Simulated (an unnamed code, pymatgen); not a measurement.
# RbNbS3: calculated diffraction lines

```cif
data_sample
_cell_length_a 4.88034
_cell_length_b 4.88034
_cell_length_c 4.88034
_cell_angle_alpha 90.0000
_cell_angle_beta 90.0000
_cell_angle_gamma 90.0000
_space_group_name_H-M_alt 'Pm-3m'
_space_group_IT_number 221
loop_
_space_group_symop_operation_xyz
  'x,y,z'
  '-x,-y,-z'
  '-y,x,z'
  'y,-x,-z'
  '-x,-y,z'
  'x,y,-z'
  'y,-x,z'
  '-y,x,-z'
  'x,-y,-z'
  '-x,y,z'
  '-y,-x,-z'
  'y,x,z'
  '-x,y,-z'
  'x,-y,z'
  'y,x,-z'
  '-y,-x,z'
  'z,x,y'
  '-z,-x,-y'
  'z,-y,x'
  '-z,y,-x'
  'z,-x,-y'
  '-z,x,y'
  'z,y,-x'
  '-z,-y,x'
  '-z,x,-y'
  'z,-x,y'
  '-z,-y,-x'
  'z,y,x'
  '-z,-x,y'
  'z,x,-y'
  '-z,y,x'
  'z,-y,-x'
  'y,z,x'
  '-y,-z,-x'
  'x,z,-y'
  '-x,-z,y'
  '-y,z,-x'
  'y,-z,x'
  '-x,z,y'
  'x,-z,-y'
  '-y,-z,x'
  'y,z,-x'
  '-x,-z,-y'
  'x,z,y'
  'y,-z,-x'
  '-y,z,x'
  'x,-z,y'
  '-x,z,-y'
loop_
_atom_site_label
_atom_site_type_symbol
_atom_site_fract_x
_atom_site_fract_y
_atom_site_fract_z
_atom_site_occupancy
  Nb1 Nb 0.000000 0.000000 0.000000 1
  Rb1 Rb 0.500000 0.500000 0.500000 1
  S1 S 0.000000 0.000000 0.500000 1
```

A made-up structure: cell and coordinates come from a r2SCAN relaxation of a made-up starting structure.

Predict the lines for neutrons of λ = 1.909 Å, 5° to 125° (lines of intensity 1 or more), with no thermal factor.

```tsv
2θ (°)	d (Å)	I	hkl
22.557	4.8803	3.8	100
32.114	3.4509	62.5	110
39.602	2.8177	16.4	111
46.054	2.4402	65.8	200
51.868	2.1826	3.3	210
57.250	1.9924	45.6	211
67.172	1.7255	72.7	220
71.852	1.6268	2.5	221, 300
76.410	1.5433	30.6	310
80.882	1.4715	16.6	311
85.299	1.4088	36.6	222
89.688	1.3536	1.6	320
94.074	1.3043	50.4	321
102.947	1.2201	24.3	400
107.491	1.1837	3.0	322, 410
112.152	1.1503	35.9	411, 330
116.973	1.1196	13.9	331
122.010	1.0913	100.0	420
```

The strongest lines are 420 at 122.01°, 220 at 67.17° and 200 at 46.05°. These are simulated lines (pymatgen; kinematic powder neutron diffraction, constant wavelength, bound coherent scattering lengths of natural elements, Lorentz factor 1/(sin² θ cos θ), nuclear scattering alone).

Intensity goes as |F|² × multiplicity × Lorentz factor, with F = Σ b exp(−B s²) × Σ exp 2πi(hx + ky + lz) over the elements, s = sin θ/λ (b in fm):

| hkl | s (Å⁻¹) | Nb: b·T × phase sum | Rb: b·T × phase sum | S: b·T × phase sum | abs F | m | L | I |
| --- | --- | --- | --- | --- | --- | --- | --- | --- |
| 420 | 0.458 | 7.05 × (1.00) | 7.09 × (1.00) | 2.85 × (3.00) | 22.7 | 24 | 2.7 | 100.0 |
| 331 | 0.447 | 7.05 × (1.00) | 7.09 × (-1.00) | 2.85 × (-3.00) | 8.6 | 24 | 2.6 | 14.0 |
| 222 | 0.355 | 7.05 × (1.00) | 7.09 × (1.00) | 2.85 × (3.00) | 22.7 | 8 | 3.0 | 36.6 |

For 420, |F| is 100 % of what all atoms in phase would give; for 331 it is 38 %.

Run times and hardware (RbNbS3), all on 4 threads of Arm Neoverse V2, shared host:

| program | run | level | atoms | k-mesh | cutoff | wall time |
| --- | --- | --- | --- | --- | --- | --- |
| pymatgen | neutron powder pattern | – | – | – | – | 1.2 s |
| unnamed code | cell relaxation | r2SCAN | 5 | 5×5×5 | 500 eV | 7.4 s |

[Logs are printed without paths, hosts, clocks, repeated set-up lines and the standing remarks that a program may print on its own settings, such as how far it seeks lower states.]

[A formula made up here can match a known compound.]
